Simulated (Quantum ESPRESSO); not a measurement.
# InP (3C polytype, cell built by hand): band edges, effective masses and transport, part 5 of 6

Wanted: the gap, valleys, effective masses and constant-relaxation-time transport of InP (3C polytype, cell built by hand).

Quantum ESPRESSO 7.5; DFT PBEsol, scalar-relativistic, plane waves, GBRV ultrasoft pseudopotentials.

So far, gap on the ground-state mesh (eV): step 2 (a first look on a coarse mesh) 0.566; step 3 (relaxing the structure) 0.597. The relaxed cell has a = 5.859 Å (conventional setting).

**7. Effective masses**

The curvature is taken from levels at small steps around each extremum, in 13 directions and at two step lengths.

File bands.in:

```
 &control
  verbosity = 'high'
    calculation='bands',
    prefix='x',
    outdir='./tmp',
    pseudo_dir='./pseudo',
 /
 &system
  nbnd = 17
    ibrav=0,
    nat=2,
    ntyp=2,
    ecutwfc=40.0,
    ecutrho=240.0,
    occupations='fixed',
 /
 &electrons
  diago_full_acc = .true.
  diago_thr_init = 1.0d-9
    conv_thr=1.0d-12,
    mixing_beta=0.7,
    electron_maxstep=100,
 /
ATOMIC_SPECIES
 In    114.8180  In.upf
 P      30.9738  P.upf
CELL_PARAMETERS angstrom
     0.000000000    2.929453459    2.929453459
     2.929453459    0.000000000    2.929453459
     2.929453459    2.929453459    0.000000000
ATOMIC_POSITIONS crystal
 In     0.000000000   0.000000000   0.000000000
 P      0.750000000   0.750000000   0.750000000
K_POINTS crystal
 159
   0.000000000  0.000000000  0.000000000 1
   0.000000000  0.003729896  0.003729896 1
   0.003729896  0.000000000  0.003729896 1
   0.003729896  0.003729896  0.000000000 1
   0.002637435  0.002637435  0.005274869 1
  -0.002637435  0.002637435  0.000000000 1
   0.002637435  0.005274869  0.002637435 1
  -0.002637435  0.000000000  0.002637435 1
      [... 151 more points cut here ...]
```

Launch:

```bash
OMP_NUM_THREADS=1 mpirun -n 4 pw.x -nk 4 -in bands.in > bands.out
```

What it wrote:

```text
[banner, memory and clock lines left out]
Program PWSCF v.7.5

     Atomic positions and unit cell read from directory:
     ./tmp/x.save/

     Message from routine setup:
     using ibrav=0 with symmetry is DISCOURAGED, use correct ibrav instead

     G-vector sticks info

     bravais-lattice index     =            0
     lattice parameter (alat)  =       7.8289  a.u.
     unit-cell volume          =     339.3020 (a.u.)^3
     number of atoms/cell      =            2
     number of atomic types    =            2
     number of electrons       =        18.00
     number of Kohn-Sham states=           17
     kinetic-energy cutoff     =      40.0000  Ry
     charge density cutoff     =     240.0000  Ry
     Exchange-correlation= SLA  PW   PSX  PSC
                           (   1   4  10   8   0   0   0)

     celldm(1)=   7.828895  celldm(2)=   0.000000  celldm(3)=   0.000000
     celldm(4)=   0.000000  celldm(5)=   0.000000  celldm(6)=   0.000000

     crystal axes: (cart. coord. in units of alat)
               a(1) = (   0.000000   0.707107   0.707107 )
               a(2) = (   0.707107   0.000000   0.707107 )
               a(3) = (   0.707107   0.707107   0.000000 )

     reciprocal axes: (cart. coord. in units 2 pi/alat)
               b(1) = ( -0.707107  0.707107  0.707107 )
               b(2) = (  0.707107 -0.707107  0.707107 )
               b(3) = (  0.707107  0.707107 -0.707107 )

     PseudoPot. # 1 for In read from file:
     ./pseudo/In.upf
     Pseudo is Ultrasoft + core correction, Zval = 13.0
     Using radial grid of  889 points,  6 beta functions with:
                l(1) =   0
                l(2) =   0
                l(3) =   1
                l(4) =   1
                l(5) =   2
                l(6) =   2
     Q(r) pseudized with  6 coefficients,  rinner =    1.400   1.400   1.400
                                                       1.400   1.400

     PseudoPot. # 2 for P  read from file:
     ./pseudo/P.upf
     Pseudo is Ultrasoft + core correction, Zval =  5.0
     Using radial grid of  903 points,  6 beta functions with:
                l(1) =   0
                l(2) =   0
                l(3) =   1
                l(4) =   1
                l(5) =   2
                l(6) =   2
     Q(r) pseudized with  8 coefficients,  rinner =    1.300   1.300   1.300
                                                       1.300   1.300

     atomic species   valence    mass     pseudopotential
     In               13.00   114.81800     In( 1.00)
     P                 5.00    30.97380     P ( 1.00)

     24 Sym. Ops. (no inversion) found

   Cartesian axes

     site n.     atom                  positions (alat units)
         1        In     tau(   1) = (   0.0000000   0.0000000   0.0000000  )
         2        P      tau(   2) = (   1.0606602   1.0606602   1.0606602  )

   Crystallographic axes

     site n.     atom                  positions (cryst. coord.)
         1        In     tau(   1) = (  0.0000000  0.0000000  0.0000000  )
         2        P      tau(   2) = (  0.7500000  0.7500000  0.7500000  )

     number of k points=   159
                       cart. coord. in units 2pi/alat
        k(    1) = (   0.0000000   0.0000000   0.0000000), wk =   0.0125786
        k(    2) = (   0.0052749  -0.0000000   0.0000000), wk =   0.0125786
        k(    3) = (  -0.0000000   0.0052749   0.0000000), wk =   0.0125786
        k(    4) = (  -0.0000000  -0.0000000   0.0052749), wk =   0.0125786
        k(    5) = (   0.0037299   0.0037299   0.0000000), wk =   0.0125786
        k(    6) = (   0.0037299  -0.0037299  -0.0000000), wk =   0.0125786
        [...]

                       cryst. coord.
        k(    1) = (   0.0000000   0.0000000   0.0000000), wk =   0.0125786
        k(    2) = (  -0.0000000   0.0037299   0.0037299), wk =   0.0125786
        k(    3) = (   0.0037299  -0.0000000   0.0037299), wk =   0.0125786
        k(    4) = (   0.0037299   0.0037299  -0.0000000), wk =   0.0125786
        k(    5) = (   0.0026374   0.0026374   0.0052749), wk =   0.0125786
        k(    6) = (  -0.0026374   0.0026374  -0.0000000), wk =   0.0125786
        [...]

     Dense  grid:    21331 G-vectors     FFT dimensions: (  40,  40,  40)

     Smooth grid:    11575 G-vectors     FFT dimensions: (  32,  32,  32)

     Dynamical RAM for                 wfc:       0.38 MB

     Dynamical RAM for     wfc (w. buffer):       0.38 MB

     Dynamical RAM for           str. fact:       0.65 MB

     Dynamical RAM for           local pot:       0.00 MB

     Dynamical RAM for          nlocal pot:       0.80 MB

     Dynamical RAM for                qrad:       2.49 MB

     Dynamical RAM for          rho,v,vnew:       2.44 MB

     Dynamical RAM for           G-vectors:       1.31 MB

     Dynamical RAM for          h,s,v(r/c):       0.05 MB

     Dynamical RAM for          <psi|beta>:       0.01 MB

     Dynamical RAM for                 psi:       0.75 MB

     Dynamical RAM for                hpsi:       0.75 MB

     Dynamical RAM for                spsi:       0.75 MB

     Dynamical RAM for      wfcinit/wfcrot:       0.76 MB

     Dynamical RAM for           addusdens:      15.46 MB

     The potential is recalculated from file :
     ./tmp/x.save/charge-density

     Starting wfcs are   13 randomized atomic wfcs +    4 random wfcs

     Band Structure Calculation
     Davidson diagonalization with overlap

     Computing kpt #:     1  of    40 on this pool

     Computing kpt #:     2  of    40 on this pool

     Computing kpt #:     3  of    40 on this pool

     Computing kpt #:     4  of    40 on this pool

     Computing kpt #:     5  of    40 on this pool

     Computing kpt #:     6  of    40 on this pool

     Computing kpt #:     7  of    40 on this pool

     Computing kpt #:     8  of    40 on this pool

     Computing kpt #:     9  of    40 on this pool

     Computing kpt #:    10  of    40 on this pool

     Computing kpt #:    11  of    40 on this pool

     Computing kpt #:    12  of    40 on this pool

     Computing kpt #:    13  of    40 on this pool

     Computing kpt #:    14  of    40 on this pool

     Computing kpt #:    15  of    40 on this pool

     Computing kpt #:    16  of    40 on this pool

[...]
c_bands:  1 eigenvalues not converged

[...]
Computing kpt #:    33  of    40 on this pool
     c_bands:  1 eigenvalues not converged

     Computing kpt #:    34  of    40 on this pool

     Computing kpt #:    35  of    40 on this pool
     c_bands:  1 eigenvalues not converged

     Computing kpt #:    36  of    40 on this pool

     Computing kpt #:    37  of    40 on this pool

     Computing kpt #:    38  of    40 on this pool

     Computing kpt #:    39  of    40 on this pool

     Computing kpt #:    40  of    40 on this pool

     ethr =  1.00E-09,  avg # of iterations = 61.8

     End of band structure calculation

          k = 0.0000 0.0000 0.0000 (  1459 PWs)   bands (ev):

    -7.2615  -7.2615  -7.2615  -7.1069  -7.1069  -4.6644   6.9029   6.9029
     6.9029   7.5001  10.9016  10.9016  10.9016  15.2424  16.3008  16.3008
    17.9319

          k = 0.0053-0.0000 0.0000 (  1459 PWs)   bands (ev):

    -7.2616  -7.2615  -7.2615  -7.1069  -7.1069  -4.6642   6.8978   6.9024
     6.9024   7.5052  10.9008  10.9023  10.9023  15.2436  16.2976  16.3010
    17.9324

          k =-0.0000 0.0053 0.0000 (  1459 PWs)   bands (ev):

    -7.2616  -7.2615  -7.2615  -7.1069  -7.1069  -4.6642   6.8978   6.9024
     6.9024   7.5052  10.9008  10.9023  10.9023  15.2436  16.2976  16.3010
    17.9324

          k =-0.0000-0.0000 0.0053 (  1459 PWs)   bands (ev):

    -7.2616  -7.2615  -7.2615  -7.1069  -7.1069  -4.6642   6.8978   6.9024
     6.9024   7.5052  10.9008  10.9023  10.9023  15.2436  16.2976  16.3010
    17.9324

     [... levels at further points cut ...]
          k = 0.0114-0.0114-0.0114 (  1459 PWs)   bands (ev):

    -7.2619  -7.2614  -7.2614  -7.1069  -7.1069  -4.6613   6.8291   6.8993
     6.8993   7.5645  10.9012  10.9070  10.9070  15.2600  16.2794  16.2794
    17.9135

     XML data file, pseudopotentials, collected wavefunctions
```

The job ended after 27 s (4 MPI ranks of Intel Xeon at 2.50GHz (Skylake/Cascade Lake), shared host; peak memory 0.08 GiB; 1.8 min of CPU time).

This step gave:

- gap: 0.5971 eV
- least direct gap at the extrema: 0.5971 eV

Principal masses from central differences at 0.008 and 0.03 1/Å; none where several bands meet, where no mass tensor could be fitted or where the gap at the point is too small for a parabola; 0.04 and 0.08 1/Å away from Γ, extrapolated to zero step, since the plane-wave count jumps with k. Band extrema:

```
      band  point  k1  k2    k3  valleys in the zone  degeneracy  E - E_VBM (eV)  direct gap there (eV)  m1 (m_e)  m2 (m_e)  m3 (m_e)  DOS mass of one valley (m_e)  conductivity mass (m_e)  non-parabolicity (1/eV)
conduction      Γ   0   0     0                    1           1          0.5971                 0.5971    0.0476    0.0476    0.0476                        0.0476                   0.0476                      1.7
conduction      L   0   0  -0.5                    4           1           1.391                  2.385     0.136     0.136      2.15                         0.342                    0.198                        -
   valence      Γ   0   0     0                    1           3               0                 0.5971         -         -         -                             -                        -                        -
```

Cartesian directions of the cell. Directional masses, by row:

```
      band  point  branch from the edge  offset from the edge (eV)  m along 100 (m_e)  m along 010 (m_e)  m along 001 (m_e)  m along 110 (m_e)  m along 101 (m_e)  m along 011 (m_e)  m along 111 (m_e)
conduction      Γ                     1                          0             0.0476             0.0476             0.0476             0.0476             0.0476             0.0476             0.0476
conduction      L                     1                          0              0.198              0.198              0.198              0.362              0.136              0.136              0.152
   valence      Γ                     1                          0              0.422              0.422              0.422               2.53               2.53               2.53              0.951
   valence      Γ                     2                          0              0.422              0.422              0.422              0.422              0.422              0.422              0.951
   valence      Γ                     3                          0             0.0474             0.0474             0.0474             0.0434             0.0434             0.0434             0.0422
```

Band alignment, in eV, zero at the valence-band maximum:

```
              energy (eV)
conduction Γ         0.60
conduction L         1.39
   valence Γ         0.00
   valence Γ         0.00
   valence Γ         0.00
```

The refined gap is 0.597 eV, within a few meV of the value on the ground-state mesh. The valence top is threefold here, which spin–orbit coupling would split.

[end of part 5 of 6]

[Launcher and loader lines and one remark on files are left out of these logs.]

[Logs are printed without paths, hosts, clocks, repeated set-up lines and the standing remarks that a program may print on its own settings, such as how far it seeks lower states.]

[Hosts, paths, dates, database ids (printed as entryN), source tags and the programs' standing remarks are cut or masked in the printed files.]
